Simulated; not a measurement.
# 5-layer F-CC-F chair (AA) in a perpendicular field, part 2 of 3

What dipole does a perpendicular field induce in the 5-layer F-CC-F chair (AA), and does the gap follow? A positive field points along +c.

Plane-wave DFT, PBE-D3(BJ), built-in PAW.

So far. Step 2 (Relaxing the slab): The lattice constant a goes from 2.508 to 2.598 Å.

In doubt: Bader basins on short bonds can need a finer grid (step 3), which would bear on Bader charges.

## (3) Single point, field 0

A sawtooth potential applies the field, turning back in the middle of the vacuum. With the dipole correction the typed value is the field outside the slab. The induced dipole is small, so the SCF threshold is tight.

The cell differs from the one that the last finished run ended in (c 77.067 → 44.959 Å).

Contents of input.yaml:

```yaml
crystal:
  lattice:
    - [2.5975701645, 0.0, 0.0]
    - [-1.2987850822, 2.2495617505, 0.0]
    - [0.0, 0.0, 44.9589871045]
  atoms:
    - { symbol: F, position: [0.6666666667, 0.3333333333, 0.2001824458] }
    - { symbol: C, position: [0.6666666667, 0.3333333333, 0.2306867413] }
    - { symbol: C, position: [0.3333333333, 0.6666666667, 0.2416337807] }
    - { symbol: F, position: [0.3333333333, 0.6666666667, 0.2721310588] }
    - { symbol: F, position: [0.6666666667, 0.3333333333, 0.3321620703] }
    - { symbol: C, position: [0.6666666667, 0.3333333333, 0.3626588346] }
    - { symbol: C, position: [0.3333333333, 0.6666666667, 0.3736033842] }
    - { symbol: F, position: [0.3333333333, 0.6666666667, 0.4040999638] }
    - { symbol: F, position: [0.6666666667, 0.3333333333, 0.4640312076] }
    - { symbol: C, position: [0.6666666667, 0.3333333333, 0.4945277635] }
    - { symbol: C, position: [0.3333333333, 0.6666666667, 0.5054722365] }
    - { symbol: F, position: [0.3333333333, 0.6666666667, 0.5359687924] }
    - { symbol: F, position: [0.6666666667, 0.3333333333, 0.5959000362] }
    - { symbol: C, position: [0.6666666667, 0.3333333333, 0.6263966158] }
    - { symbol: C, position: [0.3333333333, 0.6666666667, 0.6373411654] }
    - { symbol: F, position: [0.3333333333, 0.6666666667, 0.6678379297] }
    - { symbol: F, position: [0.6666666667, 0.3333333333, 0.7278689412] }
    - { symbol: C, position: [0.6666666667, 0.3333333333, 0.7583662193] }
    - { symbol: C, position: [0.3333333333, 0.6666666667, 0.7693132587] }
    - { symbol: F, position: [0.3333333333, 0.6666666667, 0.7998175542] }
kpoints:
  mp_grid: { grid: [24, 24, 1] }
  band_path:
    path: [[0, 0, 0], [0.5, 0, 0], [0.33333333, 0.33333333, 0], [0, 0, 0]]
    npoints: 16
hamiltonian:
  xc: pbe
  dispersion: d3bj
scf:
  occupations: { method: fermi_dirac, width: 0.02585 }
  convergence: { dr2_threshold: 1.0e-10 }
efield:
  axis: 3
  dipole_correction: true
  ramp_position: 0.97
  ramp_width: 0.06
  amplitude: 0
output:
  dos: { projected: true, e_range: [-6, 5] }
  bader: true
  write_potential: true
  write_density: true
  volumetric_format: npy
  elf: true
```

Command:

```bash
dft run input.yaml --threads 8 --pin off --max-ram 12288MiB --backend cpu --events-out ev --progress --plain --runs-dir out
```

Numbers of over 12 decimals in the logs are rounded to 6 here.

The program printed:

```text
[...]
Crystal: 20 atoms, lattice volume = 262.713 Å³
Basis set: ecut = 420 eV, 5281 PW (Γ)
Bands: 75, of which v1, the nominal top of the filled ones, is band 55 counted from 1 (54 counted from 0)
Symmetry: 6 space group operations
k-points: 61 of 576 (time reversal used)
[...]
SCF iter   1: F=—  HF=-10583.258517 eV  |F-HF|=—  |Δ(HF+E_count)|=         —  Δρ=7.48e-3  dr2=6.05e-2  ethr=1.77e-3  p=0.000 e·Å  D=1.11e-13 V/Å  ΔV_dip=-0.00 eV  dr2_dipole=3.64e-8  V_vac-E_F(+/−)=6.01/6.01 eV  ⟨swp⟩=7.7  Hψ=21017  notcnv=0  defer=252
efield: sawtooth ramp at fractional position 0.9700 (set: `efield.ramp_position`, or a place that a band, a saddle search or an elastic batch's reference lends), width 0.0600; the density the first Hamiltonian is built on has a dipole p = 0.000 e·Å; the dipole correction subtracts the counter field D = 1.11e-13 V/Å, which shifts the + side's vacuum level by -0.00 eV against the − side's; the planar-averaged density in the ramp window peaks in size at 1.4e-5 e/Å³
[...]
SCF iter   2: F=—  HF=-10583.252382 eV  |F-HF|=—  |Δ(HF+E_count)|=   6.14e-3  Δρ=3.29e-3  dr2=1.61e-2  ethr=5.50e-5  p=0.000 e·Å  D=4.60e-5 V/Å  ΔV_dip=-0.00 eV  dr2_dipole=2.63e-8  V_vac-E_F(+/−)=6.12/6.12 eV  ⟨swp⟩=2.4  Hψ=8607  notcnv=0  defer=890
[...]
SCF iter  11: F=-10583.251311 eV  HF=-10583.251311 eV  |F-HF|=1.86e-10  |Δ(HF+E_count)|=  3.64e-12  Δρ=1.41e-7  dr2=3.89e-11  ethr=1.00e-12  p=-0.000 e·Å  D=-1.81e-7 V/Å  ΔV_dip=0.00 eV  dr2_dipole=1.98e-13  V_vac-E_F(+/−)=6.16/6.16 eV  ⟨swp⟩=15.5  Hψ=20826  notcnv=0
SCF 1 converged in 11 iterations: F = -10583.251311 eV  dr2 = 3.89e-11
[...]
NSCF: frozen V_eff on 49 k-points
efield: sawtooth ramp at fractional position 0.9700 (kept from the solve that this one continues, or follows in the run), width 0.0600; the density the first Hamiltonian is built on has a dipole p = -0.000 e·Å; the dipole correction subtracts the counter field D = -1.81e-7 V/Å, which shifts the + side's vacuum level by +0.00 eV against the − side's; the planar-averaged density in the ramp window peaks in size at 1.3e-5 e/Å³
[...]
SCF converged after 11 iterations
Free energy (F): -10583.251311 eV
[...]
Internal energy: -10583.251311 eV  (E = F + TS)
E sigma→0 (E₀):  -10583.251311 eV
Fermi energy:    1.938485 eV
Dipole field:    D = 0.000000 V/Å  (p = 0.000000 e·Å, saw-weighted, corrected)
Work function:   Φ+ = 6.1557 eV   Φ− = 6.1557 eV
Levels:          The Fermi level and band energies are counted from a zero that moves with the ramp; work functions are not
[...]
--- Band table (eV; the first three rows and the last of 61) ---
  k-point 0: bands = [... 51 lower, 0.4011, 0.4011, 0.4026, 0.4026, 3.4111, 3.5018, 3.6337, 3.7763, ... 16 higher]
  k-point 1: bands = [... 51 lower, 0.3501, 0.3538, 0.3570, 0.3587, 3.5144, 3.6054, 3.7378, 3.8813, ... 16 higher]
  k-point 2: bands = [... 51 lower, 0.2277, 0.2323, 0.2363, 0.2384, 3.7811, 3.8713, 4.0032, 4.1470, ... 16 higher]
  k-point 60: bands = [... 51 lower, -2.6411, -2.6052, -2.5708, -2.5464, 9.3023, 9.3023, 9.3237, 9.3237, ... 16 higher]
--- Bader charges: 20 sites ---
  site symbol  charge [e]  shift [e]
     0      F     -0.6021     0.0040
     1      C      0.6020     0.0040
     2      C      0.6022     0.0040
     3      F     -0.6021     0.0040
     4      F     -0.6023     0.0040
     5      C      0.6023     0.0040
     6      C      0.6022     0.0040
     7      F     -0.6022     0.0040
     8      F     -0.6023     0.0040
     9      C      0.6023     0.0040
    10      C      0.6023     0.0040
    11      F     -0.6023     0.0040
    12      F     -0.6022     0.0040
    13      C      0.6022     0.0040
    14      C      0.6023     0.0040
    15      F     -0.6023     0.0040
    16      F     -0.6021     0.0040
    17      C      0.6022     0.0040
    18      C      0.6020     0.0040
    19      F     -0.6021     0.0040
  estimated error of the sums over rays = 5.9e-4 e
```

Elapsed: 53 s, on 8 threads of Arm Neoverse V2, shared host; peak memory 1.9 GiB; 6.9 min of CPU time.

This step gave:

```
dipole along the normal            : 4.94e-7 e·Å
gap along the path                 : 3.008 eV
smallest direct gap along the path : 3.008 eV
ionisation energy, upper face      : 7.692 eV
electron affinity, upper face      : 4.683 eV
gap, the smaller of path and mesh  : 3.008 eV
```

Running mean over a fixed 2.7 Å (it still follows the layers) of the planar mean; the ramp of the sawtooth is left out. Electron's electrostatic potential energy less the Fermi level against z:

z (Å), electron's electrostatic potential energy less the Fermi level (eV) and a bar from the least value:
```
        4        6.2 ##############################
        5        6.2 ##############################
        6        6.2 ##############################
        7        6.0 ##############################
        8        2.6 ########################
        9       -2.4 ##############
       10      -10.3 
       11      -10.3 
       12       -4.7 ##########
       13        1.5 ######################
       14        1.9 ######################
       15       -3.1 #############
       16      -10.4 
       17      -10.4 
       18       -4.1 ###########
       19        1.7 ######################
       20        1.7 ######################
       21       -3.8 ############
       22      -10.4 
       23      -10.4 
       24       -3.4 #############
       25        1.8 ######################
       26        1.6 ######################
       27       -4.5 ###########
       28      -10.3 
       29      -10.3 
       30       -2.7 ##############
       31        1.9 ######################
       32        1.4 #####################
       33       -5.2 #########
       34      -10.3 
       35      -10.2 
       36       -2.1 ###############
       37        2.8 ########################
       38        6.0 ##############################
       39        6.2 ##############################
       40        6.2 ##############################
       41        6.2 ##############################
```

The density of states has structure finer than the step of the table below, so its rows give means over 0.25 eV, whole bins alone (the curve runs from -6 to 3.46 eV). Peaks (eV: height): -5.480: 34.5, -5.120: 29.8, -2.990: 11.1.

Density of states against energy, zero at the Fermi level of the run, which the smearing sets inside the gap; means over each step:

```
energy (eV)  density of states (states/eV a cell)
      -5.75                                  5.97
      -5.50                                  23.0
      -5.25                                  18.2
      -5.00                                  20.5
      -4.75                                  13.4
      -4.50                                  4.49
      -4.25                                  4.74
      -4.00                                  4.76
      -3.75                                  4.97
      -3.50                                  5.39
      -3.25                                  6.26
      -3.00                                  8.60
      -2.75                                  5.63
      -2.50                                  4.06
      -2.25                                  3.20
      -2.00                                  2.60
      -1.75                                  2.19
      -1.50                                 0.494
      -1.25                                     0
      -1.00                                     0
      -0.75                                     0
      -0.50                                     0
      -0.25                                     0
       0.00                                     0
       0.25                                     0
       0.50                                     0
       0.75                                     0
       1.00                                     0
       1.25                                     0
       1.50                                0.0786
       1.75                                 0.374
       2.00                                 0.706
       2.25                                 0.905
       2.50                                  1.09
       2.75                                  1.32
       3.00                                  1.61
       3.25                                  2.01
```

Projected DOS per atom over height of the atomic layer and energy from the Fermi level. Layers: F C C F F C C F F C C F F C C F F C C F from below.

Ten even steps from '0' (0.00 states/eV) to '9' (1.95 states/eV), each cell a mean:
```
00000000000000000000
00000000000000000000
00000000000000000000
00000000000000000000
00000000000000000000
00000000000000000000
00000000000000000000
00000000000000000000
00000000000000000000
00000000000000000000
00000000000000000000
00000000000000000000
00000000000000000000
10011001100110011001
21122112211221122112
21122112211221122112
10011001100110011001
10011001100110011001
20022002200220022002
80088008800880088008
90099009900990099009
30033003300330033003
```
Columns: height of the atomic layer (Å) from 9 to 36.0 (not evenly spaced); rows upwards: energy from the Fermi level (eV) from -5.96 to 3.4.

The electronic bands at the labelled points (eV, zero at the Fermi level of the run, which the smearing sets inside the gap):

| point | band 52 | band 53 | band 54 | band 55 | band 56 | band 57 | band 58 | band 59 |
| --- | --- | --- | --- | --- | --- | --- | --- | --- |
| Γ | -1.54 | -1.54 | -1.54 | -1.54 | 1.47 | 1.56 | 1.70 | 1.84 |
| halfway | -2.45 | -2.44 | -2.43 | -2.43 | 3.18 | 3.23 | 3.30 | 3.38 |
| M | -2.98 | -2.97 | -2.96 | -2.95 | 3.89 | 3.90 | 3.92 | 3.93 |
| halfway | -3.75 | -3.73 | -3.72 | -3.70 | 5.82 | 5.83 | 5.85 | 5.87 |
| K | -4.58 | -4.54 | -4.51 | -4.48 | 7.36 | 7.36 | 7.39 | 7.39 |
| halfway | -3.08 | -3.06 | -3.05 | -3.04 | 4.00 | 4.06 | 4.14 | 4.23 |
| Γ | -1.54 | -1.54 | -1.54 | -1.54 | 1.47 | 1.56 | 1.70 | 1.84 |

Valence density in the ca plane at fractional y = 0.333, with atoms of F and C within 0.2 Å of it. It is the smooth field of the valence electrons, not physical close to the nuclei.

Values in units of 1e0 e/Å³, 5 rows by 16 columns, each cell a mean:
```
0.0 0.0 0.0 0.0 0.0 0.0 0.2 3.0 1.1 0.8 0.1 0.1 0.3 3.0 1.1 0.7
0.0 0.0 0.0 0.0 0.0 0.0 0.4 7.9 1.8 0.9 0.1 0.0 0.6 7.9 1.7 0.8
0.0 0.0 0.0 0.0 0.0 0.0 0.2 2.7 1.0 0.8 0.2 0.1 0.3 2.7 1.1 0.7
0.0 0.0 0.0 0.0 0.0 0.0 0.0 0.2 0.4 0.6 0.6 0.2 0.0 0.2 0.4 0.6
0.0 0.0 0.0 0.0 0.0 0.0 0.0 0.2 0.4 0.6 0.5 0.2 0.0 0.2 0.4 0.6
```
Columns run along c (16.0 Å, from fractional 0.04 to 0.39 of the cell), rows up along a (2.6 Å). Atoms in or near the plane, at fractional coordinates: F at (0.20, 0.67), C at (0.23, 0.67), F at (0.33, 0.67), C at (0.36, 0.67).

ELF in the ca plane at fractional y = 0.333, with atoms of F and C within 0.2 Å of it. It is the smooth field of the valence electrons, not physical close to the nuclei.

Ten even steps from '0' (0.00) to '9' (0.83), each cell a mean:
```
00000000000000000269984599611321004899548972
00000000000000000379887446510000005998863662
00000000000000000379669314410000006976861352
00000000000000000279987568510110005998755772
00000000000000000158973599612442003798448972
00000000000000000012321378525874000232126862
00000000000000000000000267526985100000015763
00000000000000000024531488524774001354127972
```
Columns run along c (16.0 Å, from fractional 0.04 to 0.39 of the cell), rows up along a (2.6 Å). Atoms in or near the plane, at fractional coordinates: F at (0.20, 0.67), C at (0.23, 0.67), F at (0.33, 0.67), C at (0.36, 0.67).

Electrostatic potential energy in the ca plane at fractional y = 0.333, with atoms of F and C within 0.2 Å of it. With pseudopotentials it is smooth inside the atoms' cores, unlike the true potential.

Values in eV, 5 rows by 16 columns, each cell a mean:
```
  8   8   8   8   8   8   6 -21 -21 -11   5   8   5 -21 -22  -9
  8   8   8   8   8   8   2 -42 -39 -23   5   8   0 -43 -39 -19
  8   8   8   8   8   8   6 -18 -19 -11   5   8   5 -19 -20  -9
  8   8   8   8   8   8   8   5   0  -5   1   7   8   5  -1  -5
  8   8   8   8   8   8   8   6   0  -5   2   7   8   5  -1  -4
```
Columns run along c (16.0 Å, from fractional 0.04 to 0.39 of the cell; values clipped at the 3rd and 97th percentile), rows up along a (2.6 Å). Atoms in or near the plane, at fractional coordinates: F at (0.20, 0.67), C at (0.23, 0.67), F at (0.33, 0.67), C at (0.36, 0.67).

The gap is 3.01 eV, with the valence edge 7.69 eV and the conduction edge 4.68 eV under the upper vacuum level.

## (4) Atoms held, field 0.05 V/Å

Changes to input.yaml since step 3:

```diff
@@ -42,6 +42,4 @@
   ramp_width: 0.06
-  amplitude: 0
+  amplitude: 0.05
 output:
-  dos: { projected: true, e_range: [-6, 5] }
-  bader: true
   write_potential: true
@@ -49,2 +47 @@
   volumetric_format: npy
-  elf: true
```

The program printed:

```text
[...]
Crystal: 20 atoms, lattice volume = 262.713 Å³
Basis set: ecut = 420 eV, 5281 PW (Γ)
Bands: 75, of which v1, the nominal top of the filled ones, is band 55 counted from 1 (54 counted from 0)
Symmetry: 6 space group operations
k-points: 61 of 576 (time reversal used)
[...]
k-point 0: bands = [... 51 lower, 0.5214, 0.5214, 0.6483, 0.6483, 3.2800, 3.4851, 3.6457, 3.8023, ... 16 higher]
  k-point 1: bands = [... 51 lower, 0.3943, 0.4771, 0.5213, 0.6040, 3.3835, 3.5890, 3.7501, 3.9073, ... 16 higher]
  k-point 2: bands = [... 51 lower, 0.1857, 0.2308, 0.3554, 0.4825, 3.6497, 3.8551, 4.0161, 4.1733, ... 16 higher]
  k-point 60: bands = [... 51 lower, -2.7325, -2.6078, -2.4823, -2.3460, 9.0897, 9.1035, 9.2202, 9.2344, ... 16 higher]
[key lines of the parts left out:]
SCF converged after 13 iterations
Free energy (F): -10583.252005 eV
Fermi energy:    1.977834 eV
Dipole field:    D = 0.019134 V/Å  (p = 0.027780 e·Å, saw-weighted, corrected)
```

Run time: 34 s. Hardware: 8 threads; peak memory 1.9 GiB; 4.5 min of CPU time.

The dipole is 0.0278 e·Å, and the gap 2.632 eV.

## (5) Single point, field -0.05 V/Å

Changes to input.yaml since step 4:

```diff
@@ -42,3 +42,3 @@
   ramp_width: 0.06
-  amplitude: 0.05
+  amplitude: -0.05
 output:
```

The program printed:

```text
[...]
Crystal: 20 atoms, lattice volume = 262.713 Å³
Basis set: ecut = 420 eV, 5281 PW (Γ)
Bands: 75, of which v1, the nominal top of the filled ones, is band 55 counted from 1 (54 counted from 0)
Symmetry: 6 space group operations
k-points: 61 of 576 (time reversal used)
[...]
k-point 0: bands = [... 51 lower, 0.5214, 0.5214, 0.6483, 0.6483, 3.2800, 3.4851, 3.6457, 3.8023, ... 16 higher]
  k-point 1: bands = [... 51 lower, 0.3943, 0.4771, 0.5213, 0.6040, 3.3835, 3.5890, 3.7501, 3.9073, ... 16 higher]
  k-point 2: bands = [... 51 lower, 0.1857, 0.2308, 0.3554, 0.4825, 3.6497, 3.8551, 4.0161, 4.1733, ... 16 higher]
  k-point 60: bands = [... 51 lower, -2.7325, -2.6078, -2.4823, -2.3460, 9.0897, 9.1035, 9.2202, 9.2344, ... 16 higher]
[key lines of the parts left out:]
SCF converged after 13 iterations
Free energy (F): -10583.252005 eV
Fermi energy:    1.977833 eV
Dipole field:    D = -0.019134 V/Å  (p = -0.027779 e·Å, saw-weighted, corrected)
```

The job ended after 35 s (8 threads; peak memory 1.9 GiB).

The dipole is -0.0278 e·Å, and the gap 2.632 eV.

## (6) Atoms held, field 0.1 V/Å

Changes to input.yaml since step 5:

```diff
@@ -42,3 +42,3 @@
   ramp_width: 0.06
-  amplitude: -0.05
+  amplitude: 0.1
 output:
```

The program printed:

```text
[...]
Crystal: 20 atoms, lattice volume = 262.713 Å³
Basis set: ecut = 420 eV, 5281 PW (Γ)
Bands: 75, of which v1, the nominal top of the filled ones, is band 55 counted from 1 (54 counted from 0)
Symmetry: 6 space group operations
k-points: 61 of 576 (time reversal used)
[...]
k-point 0: bands = [... 51 lower, 0.6460, 0.6460, 0.8976, 0.8976, 3.0659, 3.3888, 3.6508, 3.9051, ... 16 higher]
  k-point 1: bands = [... 51 lower, 0.5189, 0.6016, 0.7706, 0.8533, 3.1696, 3.4931, 3.7554, 4.0098, ... 16 higher]
  k-point 2: bands = [... 51 lower, 0.2308, 0.4351, 0.4800, 0.7318, 3.4355, 3.7591, 4.0217, 4.2760, ... 16 higher]
  k-point 60: bands = [... 51 lower, -2.7413, -2.6075, -2.3580, -2.1009, 8.8365, 8.8643, 9.0887, 9.1170, ... 16 higher]
[key lines of the parts left out:]
SCF converged after 13 iterations
Free energy (F): -10583.254089 eV
Fermi energy:    1.995365 eV
Dipole field:    D = 0.038268 V/Å  (p = 0.055559 e·Å, saw-weighted, corrected)
```

The job ended after 35 s (8 threads; peak memory 1.9 GiB).

The dipole is 0.0556 e·Å, and the gap 2.168 eV.

## (7) Atoms held, field 0.2 V/Å

Changes to input.yaml since step 6:

```diff
@@ -42,3 +42,3 @@
   ramp_width: 0.06
-  amplitude: 0.1
+  amplitude: 0.2
 output:
```

The program printed:

```text
[...]
Crystal: 20 atoms, lattice volume = 262.713 Å³
Basis set: ecut = 420 eV, 5281 PW (Γ)
Bands: 75, of which v1, the nominal top of the filled ones, is band 55 counted from 1 (54 counted from 0)
Symmetry: 6 space group operations
k-points: 61 of 576 (time reversal used)
[...]
k-point 0: bands = [... 51 lower, 0.8952, 0.8952, 1.3964, 1.3964, 2.5922, 3.1492, 3.6513, 4.1497, ... 16 higher]
  k-point 1: bands = [... 51 lower, 0.7681, 0.8509, 1.2694, 1.3521, 2.6960, 3.2537, 3.7559, 4.2543, ... 16 higher]
  k-point 2: bands = [... 51 lower, 0.4328, 0.7293, 0.9340, 1.2306, 2.9616, 3.5199, 4.0222, 4.5206, ... 16 higher]
  k-point 60: bands = [... 51 lower, -2.3236, -2.2205, -2.1080, -1.6035, 8.3253, 8.3812, 8.8252, 8.8818, ... 16 higher]
[key lines of the parts left out:]
SCF converged after 13 iterations
Free energy (F): -10583.262423 eV
Fermi energy:    2.007890 eV
Dipole field:    D = 0.076538 V/Å  (p = 0.111121 e·Å, saw-weighted, corrected)
```

It took 36 s on 8 threads; peak memory 1.9 GiB; 4.7 min of CPU time.

The dipole is 0.111 e·Å, and the gap 1.196 eV.

[end of part 2 of 3]

[Logs are printed without paths, hosts, clocks, repeated set-up lines and the standing remarks that a program may print on its own settings, such as how far it seeks lower states.]

[Hosts, paths, dates, database ids (printed as entryN), source tags and the programs' standing remarks are cut or masked in the printed files.]

[Maps of the electrostatic potential energy from the program leave out the sawtooth potential of an applied field or a dipole correction, so their vacuum need not be flat; planar profiles and work functions include it.]
